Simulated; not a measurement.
# Simulated STM of Al(110)-(1x2)-In, longbridge site, part 2 of 3

Aim: Tersoff-Hamann images and vacuum spectra of Al(110)-(1x2)-In, longbridge site.

Plane-wave DFT, PBEsol, built-in PAW (the session's first sound run).

So far, work function, upper face (eV): step 2 (relaxing the slab) 3.95.

## 3. Band densities for the images

This step: plane-wave DFT, PBEsol, built-in PAW; Tersoff-Hamann images.

In the Tersoff-Hamann model the current follows the density of the states between the Fermi level and the bias, at the tip's place. That density is a faint tail, so the mesh is dense, empty bands are added and converged tightly, and narrow windows give the spectrum.

The input, input.yaml:

```yaml
crystal:
  lattice:
    - [8.1, 0.0, 0.0]
    - [0.0, 2.8637824638, 0.0]
    - [0.0, 0.0, 24.486243693]
  atoms:
    - { symbol: Al, position: [0.0, 0.0, 0.3471336848] }
    - { symbol: Al, position: [0.5, 0.0, 0.3471336848] }
    - { symbol: Al, position: [0.25, 0.5, 0.4056110589] }
    - { symbol: Al, position: [0.75, 0.5, 0.4056110589] }
    - { symbol: Al, position: [0.0047878279, 0.0, 0.4634991172] }
    - { symbol: Al, position: [0.4952121721, 0.0, 0.4634991172] }
    - { symbol: Al, position: [0.25, 0.5, 0.5258702759] }
    - { symbol: Al, position: [0.75, 0.5, 0.5202784405] }
    - { symbol: Al, position: [-0.017582635, 0.0, 0.5780543367] }
    - { symbol: Al, position: [0.517582635, 0.0, 0.5780543367] }
    - { symbol: In, position: [0.25, 0.0, 0.6523101669] }
kpoints:
  mp_grid: { grid: [8, 20, 1] }
hamiltonian:
  xc: pbesol
scf:
  occupations: { method: fermi_dirac, width: 0.05 }
  convergence: { dr2_threshold: 1.0e-09 }
  n_extra_bands: 23
efield:
  axis: 3
  dipole_correction: true
  ramp_position: 0.97
  ramp_width: 0.06
output:
  band_densities:
    - { e_range: [-0.1, 0] }
    - { e_range: [-0.5, 0] }
    - { e_range: [-1.0, 0] }
    - { e_range: [0, 0.1] }
    - { e_range: [0, 0.5] }
    - { e_range: [0, 1.0] }
    - { e_range: [-2.0, -1.8] }
    - { e_range: [-1.8, -1.6] }
    - { e_range: [-1.6, -1.4] }
    - { e_range: [-1.4, -1.2] }
    - { e_range: [-1.2, -1.0] }
    - { e_range: [-1.0, -0.8] }
    - { e_range: [-0.8, -0.6] }
    - { e_range: [-0.6, -0.4] }
    - { e_range: [-0.4, -0.2] }
    - { e_range: [-0.2, 0.0] }
    - { e_range: [0.0, 0.2] }
    - { e_range: [0.2, 0.4] }
    - { e_range: [0.4, 0.6] }
    - { e_range: [0.6, 0.8] }
    - { e_range: [0.8, 1.0] }
    - { e_range: [1.0, 1.2] }
    - { e_range: [1.2, 1.4] }
    - { e_range: [1.4, 1.6] }
    - { e_range: [1.6, 1.8] }
    - { e_range: [1.8, 2.0] }
  band_residual_tolerance: 0.0001
  dos: { projected: true, e_range: [-5, 4] }
  write_potential: true
  write_density: true
  volumetric_format: npy
```

Command:

```
$ dft run input.yaml --threads 2 --pin off --max-ram 3072MiB --backend cpu --events-out ev --progress --plain --runs-dir out
```

Numbers of over 12 decimals in the logs are rounded to 6 here.

What it wrote:

```text
[...]
Crystal: 11 atoms, lattice volume = 567.999 Å³
Basis set: ecut = 420 eV, 11143 PW (Γ)
Bands: 45, of which v1, the nominal top of the filled ones, is band 22 counted from 1 (21 counted from 0)
Symmetry: 4 space group operations
[...]
k-points: 55 of 160
[...]
SCF iter   1: F=—  HF=-10767.565786 eV  |F-HF|=—  |Δ(HF+E_count)|=         —  Δρ=1.42e-3  dr2=2.90e-2  ethr=1.77e-3  p=0.022 e·Å  D=7.10e-3 V/Å  ΔV_dip=-0.17 eV  dr2_dipole=4.30e-3  V_vac-E_F(+/−)=3.89/4.06 eV  ⟨swp⟩=8.4  Hψ=13930  notcnv=0  defer=472
[...]
SCF iter   9: F=-10767.562493 eV  HF=-10767.562493 eV  |F-HF|=2.00e-10  |Δ(HF+E_count)|=  8.95e-10  Δρ=1.31e-7  dr2=1.95e-10  ethr=2.33e-12  p=0.020 e·Å  D=6.49e-3 V/Å  ΔV_dip=-0.16 eV  dr2_dipole=2.62e-13  V_vac-E_F(+/−)=3.90/4.06 eV  ⟨swp⟩=27.7  Hψ=19686  notcnv=0
SCF 1 converged in 9 iterations: F = -10767.562493 eV  dr2 = 1.95e-10
[...]
SCF converged after 9 iterations
Free energy (F): -10767.562493 eV
[...]
Internal energy: -10767.516498 eV  (E = F + TS)
E sigma→0 (E₀):  -10767.539495 eV
Entropy (-TS):   -0.045995 eV (-4.181 meV/atom)
Fermi energy:    0.153100 eV
Dipole field:    D = 0.006491 V/Å  (p = 0.020375 e·Å, saw-weighted, corrected)
Work function:   Φ+ = 3.8999 eV   Φ− = 4.0588 eV
[...]
--- Band table (eV; the first three rows and the last of 55) ---
  k-point 0: bands = [... 18 lower, -0.8905, -0.7315, -0.4437, -0.2735, 0.1565, 0.7694, 1.7264, 2.1354, ... 19 higher]
  k-point 1: bands = [... 18 lower, -0.8482, -0.6901, -0.4027, -0.2278, 0.1995, 0.8109, 1.7672, 2.1774, ... 19 higher]
  k-point 2: bands = [... 18 lower, -0.7227, -0.5658, -0.2808, -0.0916, 0.3276, 0.9341, 1.8887, 2.3012, ... 19 higher]
  k-point 54: bands = [... 18 lower, -1.1300, -0.9340, -0.8800, -0.2324, -0.0937, -0.0603, 0.2469, 0.7583, ... 19 higher]
--- Band densities, each state counted as filled ---
  window                                       electrons  max residual (eV)  cut levels
  e_range: [-0.1, 0]                            0.475000             8.4e-6           0
  e_range: [-0.5, 0]                            2.800000             8.4e-6           0
  e_range: [-1, 0]                              5.062500             8.4e-6           0
  e_range: [0, 0.1]                             0.587500             3.6e-5           0
  e_range: [0, 0.5]                             2.662500             4.9e-5           0
  e_range: [0, 1]                               5.700000             4.9e-5           0
  e_range: [-2, -1.8]                           0.975000             4.9e-6           0
  e_range: [-1.8, -1.6]                         0.912500             4.7e-6           0
  e_range: [-1.6, -1.4]                         0.750000             5.5e-6           0
  e_range: [-1.4, -1.2]                         0.650000             5.2e-6           0
  e_range: [-1.2, -1]                           0.837500             5.3e-6           0
  e_range: [-1, -0.8]                           1.050000             5.1e-6           0
  e_range: [-0.8, -0.6]                         0.775000             5.6e-6           0
  e_range: [-0.6, -0.4]                         1.000000             5.4e-6           0
  e_range: [-0.4, -0.2]                         1.225000             5.6e-6           0
  e_range: [-0.2, 0]                            1.012500             8.4e-6           0
  e_range: [0, 0.2]                             1.087500             4.8e-5           0
  e_range: [0.2, 0.4]                           1.100000             4.9e-5           0
  e_range: [0.4, 0.6]                           1.100000             4.6e-5           0
  e_range: [0.6, 0.8]                           1.225000             3.5e-5           0
  e_range: [0.8, 1]                             1.187500             3.4e-5           0
  e_range: [1, 1.2]                             1.012500             3.5e-5           0
  e_range: [1.2, 1.4]                           1.250000             3.2e-5           0
  e_range: [1.4, 1.6]                           0.987500             3.5e-5           0
  e_range: [1.6, 1.8]                           0.862500             3.5e-5           0
  e_range: [1.8, 2]                             0.937500             3.0e-5           0
```

Elapsed: 3.2 min, on 2 threads of Arm Neoverse N1, shared host; peak memory 1.8 GiB.

Numbers from this step:

```
energy at zero smearing        : -10767.5395 eV
work function, upper face      : 3.900 eV
work function, lower face      : 4.059 eV
dipole along the normal        : 0.02038 e·Å
decay constant at -0.1 V       : 1.066 Å⁻¹
decay constant at -0.5 V       : 1.099 Å⁻¹
decay constant at -1 V         : 1.128 Å⁻¹
decay constant at +0.1 V       : 1.008 Å⁻¹
decay constant at +0.5 V       : 1.008 Å⁻¹
decay constant at +1 V         : 1.018 Å⁻¹
step between the vacuum levels : -0.1589 eV
```

Tip height over the top atom over a1 and a2. Constant current at the density 7.542e-06 e/Å^3, sample bias +0.1 V.

Ten even steps from '_' (2.85 Å) to '@' (4.36 Å):
```
####%%%%@@@@@@@@@@@@@@@@%%%%####**++==::..________..::==++**
####%%%%@@@@@@@@@@@@@@@@%%%%####**++==::..________..::==++**
####%%%%@@@@@@@@@@@@@@@@%%%%####**++==::..________..::==++**
**##%%%%@@@@@@@@@@@@@@@@%%%%##****++==::..________..::==++**
**##%%%%@@@@@@@@@@@@@@@@%%%%##****++==::..________..::==++**
**##%%%%@@@@@@@@@@@@@@@@%%%%##****++==::..________..::==++**
**##%%%%@@@@@@@@@@@@@@@@%%%%##****++--::..________..::--++**
**##%%%%@@@@@@@@@@@@@@@@%%%%##****++--::..________..::--++**
**##%%%%@@@@@@@@@@@@@@@@%%%%##****++--::..________..::--++**
**##%%%%@@@@@@@@@@@@@@@@%%%%##****++--::..________..::--++**
**##%%%%@@@@@@@@@@@@@@@@%%%%##****++--::..________..::--++**
**##%%%%@@@@@@@@@@@@@@@@%%%%##****++--::..________..::--++**
**##%%%%@@@@@@@@@@@@@@@@%%%%##****++--::..________..::--++**
**##%%%%@@@@@@@@@@@@@@@@%%%%##****++==::..________..::==++**
**##%%%%@@@@@@@@@@@@@@@@%%%%##****++==::..________..::==++**
**##%%%%@@@@@@@@@@@@@@@@%%%%##****++==::..________..::==++**
####%%%%@@@@@@@@@@@@@@@@%%%%####**++==::..________..::==++**
####%%%%@@@@@@@@@@@@@@@@%%%%####**++==::..________..::==++**
####%%%%@@@@@@@@@@@@@@@@%%%%####**++==::..________..::==++**
####%%%%@@@@@@@@@@@@@@@@%%%%####**++==::..________..::==++**
```
Columns: a1 from 0 to 0.967; rows upwards: a2 from 0 to 0.95.

Tip height over the top atom over a1 and a2. Constant current at the density 3.964e-05 e/Å^3, sample bias +0.5 V.

Ten even steps from '0' (2.60 Å) to '9' (4.39 Å):
```
778899999999887765421000012456
778899999999887765421000012456
778899999999887765421000012456
778899999999887765421000012456
778899999999887765421000012456
778899999999887765421000012456
778899999999887765421000012456
778899999999887765421000012456
778899999999887765421000012456
778899999999887765421000012456
778899999999887765421000012456
778899999999887765421000012456
778899999999887765421000012456
778899999999887765421000012456
778899999999887765421000012456
778899999999887765421000012456
778899999999887765421000012456
778899999999887765421000012456
778899999999887765421000012456
778899999999887765421000012456
```
Columns: a1 from 0 to 0.967; rows upwards: a2 from 0 to 0.95.

Tip height over the top atom over a1 and a2. Constant current at the density 5.626e-05 e/Å^3, sample bias +1 V.

Ten even steps from '0' (2.68 Å) to '9' (4.39 Å):
```
778899999999887765321000012356
778899999999887765321000012356
678899999999887665321000012356
678899999999887665321000012356
678899999999887665321000012356
678899999999887665321000012356
678899999999887664321000012346
678899999999887664321000012346
678899999999887664321000012346
678899999999887664321000012346
678899999999887664321000012346
678899999999887664321000012346
678899999999887664321000012346
678899999999887665321000012356
678899999999887665321000012356
678899999999887665321000012356
678899999999887665321000012356
778899999999887765321000012356
778899999999887765321000012356
778899999999887765321000012356
```
Columns: a1 from 0 to 0.967; rows upwards: a2 from 0 to 0.95.

Tip height over the top atom over a1 and a2. Constant current at the density 2.585e-06 e/Å^3, sample bias -0.1 V.

Values in Å, 12 rows by 16 columns, each cell a mean:
```
3.96 4.14 4.26 4.33 4.34 4.31 4.21 4.07 3.85 3.58 3.26 2.96 2.87 3.08 3.41 3.71
3.96 4.14 4.26 4.33 4.34 4.31 4.21 4.07 3.85 3.58 3.26 2.95 2.87 3.08 3.41 3.71
3.96 4.14 4.26 4.33 4.34 4.30 4.21 4.06 3.85 3.57 3.25 2.95 2.86 3.08 3.41 3.71
3.96 4.14 4.26 4.33 4.34 4.30 4.21 4.06 3.84 3.57 3.24 2.94 2.85 3.07 3.40 3.70
3.95 4.14 4.26 4.33 4.34 4.30 4.21 4.06 3.84 3.57 3.24 2.93 2.85 3.06 3.40 3.70
3.95 4.13 4.26 4.32 4.34 4.30 4.21 4.06 3.84 3.56 3.24 2.93 2.84 3.06 3.39 3.70
3.95 4.14 4.26 4.33 4.34 4.30 4.21 4.06 3.84 3.56 3.24 2.93 2.85 3.06 3.39 3.70
3.96 4.14 4.26 4.33 4.34 4.30 4.21 4.06 3.84 3.57 3.24 2.94 2.85 3.07 3.40 3.70
3.96 4.14 4.26 4.33 4.34 4.30 4.21 4.06 3.85 3.57 3.25 2.94 2.86 3.07 3.40 3.71
3.96 4.14 4.26 4.33 4.34 4.31 4.21 4.07 3.85 3.58 3.25 2.95 2.86 3.08 3.41 3.71
3.96 4.14 4.26 4.33 4.34 4.31 4.21 4.07 3.85 3.58 3.26 2.96 2.87 3.08 3.41 3.71
3.96 4.14 4.26 4.33 4.34 4.31 4.22 4.07 3.85 3.58 3.26 2.96 2.87 3.09 3.41 3.72
```
Columns: a1 from 0 to 0.967; rows upwards: a2 from 0 to 0.95.

Density over a1 and a2. Constant height 4 Å over the top atom, sample bias -0.5 V.

Values in units of 1e-5 e/Å³, 12 rows by 16 columns, each cell a mean:
```
1.1 1.7 2.3 2.8 3.0 2.6 2.0 1.4 0.8 0.5 0.3 0.2 0.2 0.2 0.4 0.6
1.1 1.7 2.3 2.8 2.9 2.6 2.0 1.4 0.8 0.5 0.3 0.2 0.2 0.2 0.4 0.6
1.1 1.7 2.3 2.8 2.9 2.6 2.0 1.4 0.8 0.5 0.3 0.2 0.2 0.2 0.4 0.6
1.1 1.7 2.3 2.8 2.9 2.6 2.0 1.4 0.8 0.5 0.3 0.2 0.2 0.2 0.4 0.6
1.1 1.7 2.3 2.8 2.9 2.6 2.0 1.4 0.8 0.5 0.3 0.2 0.2 0.2 0.4 0.6
1.1 1.7 2.3 2.8 2.9 2.6 2.0 1.4 0.8 0.5 0.3 0.2 0.2 0.2 0.4 0.6
1.1 1.7 2.3 2.8 2.9 2.6 2.0 1.4 0.8 0.5 0.3 0.2 0.2 0.2 0.4 0.6
1.1 1.7 2.3 2.8 2.9 2.6 2.0 1.4 0.8 0.5 0.3 0.2 0.2 0.2 0.4 0.6
1.1 1.7 2.3 2.8 2.9 2.6 2.0 1.4 0.8 0.5 0.3 0.2 0.2 0.2 0.4 0.6
1.1 1.7 2.3 2.8 2.9 2.6 2.0 1.4 0.8 0.5 0.3 0.2 0.2 0.2 0.4 0.6
1.1 1.7 2.3 2.8 3.0 2.6 2.0 1.4 0.8 0.5 0.3 0.2 0.2 0.2 0.4 0.6
1.1 1.7 2.4 2.8 3.0 2.7 2.1 1.4 0.8 0.5 0.3 0.2 0.2 0.2 0.4 0.6
```
Columns: a1 from 0 to 0.967; rows upwards: a2 from 0 to 0.95.

The local density of states 4 A over the top atom by energy, zero at the Fermi level; values in e/(Å³ eV):

```
energy (eV)  mean over the cell  over In (atom 11)  over Al (atom 9)
      -1.90              3.7e-6             1.0e-5            2.7e-6
      -1.70              6.1e-6             1.7e-5            4.2e-6
      -1.50              2.6e-6             6.9e-6            1.8e-6
      -1.30              4.9e-6             1.3e-5            3.4e-6
      -1.10              1.6e-6             3.1e-6            1.5e-6
      -0.90              5.1e-6             1.3e-5            3.7e-6
      -0.70              6.6e-6             1.8e-5            4.5e-6
      -0.50              1.7e-5             4.2e-5            1.1e-5
      -0.30              2.8e-5             7.1e-5            2.0e-5
      -0.10              2.0e-5             4.5e-5            1.7e-5
      -0.05              2.6e-5             5.7e-5            2.2e-5
       0.05              7.5e-5             1.6e-4            6.4e-5
       0.10              8.8e-5             2.0e-4            7.0e-5
       0.30              6.6e-5             1.6e-4            5.2e-5
       0.50              5.4e-5             1.3e-4            4.1e-5
       0.70              4.1e-5             1.0e-4            3.4e-5
       0.90              3.2e-5             7.4e-5            2.7e-5
       1.10              5.4e-5             1.4e-4            4.3e-5
       1.30              2.9e-5             7.6e-5            2.4e-5
       1.50              4.1e-5             8.4e-5            3.9e-5
       1.70              1.4e-5             2.1e-5            1.7e-5
       1.90              7.7e-5             1.4e-4            7.3e-5
```

States from 0 to 1 eV. The planar mean of the window's density by height over the top atom:

```
height over the top atom (Å)  planar mean of the window's density (e/Å³)
                        1.50                                     0.00616
                        1.75                                     0.00420
                        2.00                                     0.00275
                        2.25                                     0.00175
                        2.50                                     0.00110
                        2.75                                      6.8e-4
                        3.00                                      4.2e-4
                        3.25                                      2.5e-4
                        3.50                                      1.5e-4
                        3.75                                      9.4e-5
                        4.00                                      5.6e-5
                        4.25                                      3.4e-5
                        4.50                                      2.0e-5
                        4.75                                      1.2e-5
                        5.00                                      7.1e-6
                        5.25                                      4.2e-6
                        5.50                                      2.5e-6
                        5.75                                      1.5e-6
                        6.00                                      8.7e-7
                        6.25                                      5.1e-7
                        6.50                                      3.0e-7
                        6.75                                      1.8e-7
                        7.00                                      1.0e-7
```

Projected DOS per atom over height of the atomic layer and energy from the Fermi level. Layers: Al2 Al2 Al2 Al2 Al2 In from below.

Ten even steps from '_' (0.26 states/eV) to '@' (0.87 states/eV), each cell a mean:
```
**==--==++++
++::----====
++::------**
**--::==--@@
====::==--++
--......::::
**::::::--==
==::..::::==
**..::::==**
**..::..==%%
==::::::==**
--......--..
::__..__::__
::......::::
==::::::::--
==..::..--==
----..::--::
....__......
__..__....__
____________
........__..
....______::
```
Columns: height of the atomic layer (Å) from 8.5 to 16.0 (not evenly spaced); rows upwards: energy from the Fermi level (eV) from -4.97 to 3.92.

Band density in the ca plane at fractional y = 0.000, with atoms of Al and In within 0.2 Å of it.

Ten steps, logarithmic in the rise over the least value, from '0' (0.00 × 1e-3 Å⁻³) to '9' (6.62 × 1e-3 Å⁻³), each cell a mean:
```
78876788776545777776689986543211000000000000
68888888777666777777789875432110000000000000
67888887777766777778888764321100000000000000
56788777777666777777776653211000000000000000
56677667777667788776655433210000000000000000
56676667787667788776555432210000000000000000
56777777777666788776666543211000000000000000
67888877777666777777887654321000000000000000
67898887777766777777888765432100000000000000
78887788777556777776689876543210000000000000
78875678766445677776689987653221000000000000
68876687766445777776799988764321100000000000
67887887777666677788899998765432100000000000
56788877777776666778899988876542100000000000
45677777778776666677888777777543210000000000
45566666788776666667787689677643210000000000
44566666788776666667777699767643210000000000
45667777788776666667788788777643210000000000
56778877777776666777889887876543110000000000
57888887777766667778899998876532100000000000
67877787766555777777899998765432100000000000
78865677765435677776689987654321000000000000
```
Columns run along c (16.0 Å, from fractional 0.29 to 0.94 of the cell), rows up along a (8.1 Å). Atoms in or near the plane, at fractional coordinates: Al at (0.35, 0.00), Al at (0.35, 0.50), Al at (0.46, 0.00), Al at (0.46, 0.50), Al at (0.58, 0.98), Al at (0.58, 0.52), In at (0.65, 0.25).

Band density in the ca plane at fractional y = 0.000, with atoms of Al and In within 0.2 Å of it.

Ten steps, logarithmic in the rise over the least value, from '0' (0.00 × 1e-2 Å⁻³) to '9' (3.02 × 1e-2 Å⁻³), each cell a mean:
```
79976688787657888876689986543210000000000000
78988888778778888887789876432110000000000000
67888887778878888888888765321100000000000000
56777778888777788888877654321000000000000000
56667778888777788877776654321000000000000000
55666778888777888877766543211000000000000000
56677778888777788877777654321000000000000000
67888877787777888888888764321100000000000000
78998887778878888888899875432100000000000000
78987788787667888876689876532110000000000000
89976678887556888876689987543211000000000000
79976788887657888877799987654321100000000000
78998888888778888888999988765432100000000000
67899888788888888888999888877543110000000000
56788877788888888888888777887653210000000000
56677777788877888877887689788754210000000000
45677777788877888877887799788754210000000000
56777777788888888878888778788653210000000000
67888887788888888888899877887643210000000000
78999888788888888888999988876542100000000000
79987788888767888887899987765432100000000000
89976688887556888876689987654321000000000000
```
Columns run along c (16.0 Å, from fractional 0.29 to 0.94 of the cell), rows up along a (8.1 Å). Atoms in or near the plane, at fractional coordinates: Al at (0.35, 0.00), Al at (0.35, 0.50), Al at (0.46, 0.00), Al at (0.46, 0.50), Al at (0.58, 0.98), Al at (0.58, 0.52), In at (0.65, 0.25).

Band density in the ca plane at fractional y = 0.000, with atoms of Al and In within 0.2 Å of it.

Ten steps, logarithmic in the rise over the least value, from '0' (0.000 Å⁻³) to '9' (0.051 Å⁻³), each cell a mean:
```
79976788888667898876689986542210000000000000
78988888888888888887799876432100000000000000
67888888888888888888898765321100000000000000
56778888888888888888887654321000000000000000
45667788888777888887776654211000000000000000
45667788888777888887766543211000000000000000
56677788888777888888777654321000000000000000
67888888888888888888888764321000000000000000
78998888888888888888899875421100000000000000
79987788888778888886689976432110000000000000
89976688888656898876689986543211000000000000
79976788888657888887799987654321000000000000
78998888888878888888999988765432100000000000
67899988888888888888999888876542100000000000
56788888888888888888888777887643210000000000
45677788888877788887777688788653210000000000
45677778888877788887776699788653210000000000
56778888888887788888887678787653210000000000
67888888888888888888888877887643100000000000
78999988888888888888999988776532100000000000
79987788888767888888899987765321100000000000
89976688888656898876689987643221000000000000
```
Columns run along c (16.0 Å, from fractional 0.29 to 0.94 of the cell), rows up along a (8.1 Å). Atoms in or near the plane, at fractional coordinates: Al at (0.35, 0.00), Al at (0.35, 0.50), Al at (0.46, 0.00), Al at (0.46, 0.50), Al at (0.58, 0.98), Al at (0.58, 0.52), In at (0.65, 0.25).

By hand: a state at energy E under a flat barrier decays with κ = 0.512 √(barrier in eV) Å⁻¹. For the window at +0.1 V the mean barrier is 3.90 − (+0.05) = 3.85 eV, so κ = 1.01 Å⁻¹ for states at the zone centre; the fit gives 1.01 Å⁻¹. The two agree.

Over the biases and setpoints the corrugation runs from 1.5 to 1.8 Å.

[end of part 2 of 3]

[Logs are printed without paths, hosts, clocks, repeated set-up lines and the standing remarks that a program may print on its own settings, such as how far it seeks lower states.]

[Hosts, paths, dates, database ids (printed as entryN), source tags and the programs' standing remarks are cut or masked in the printed files.]
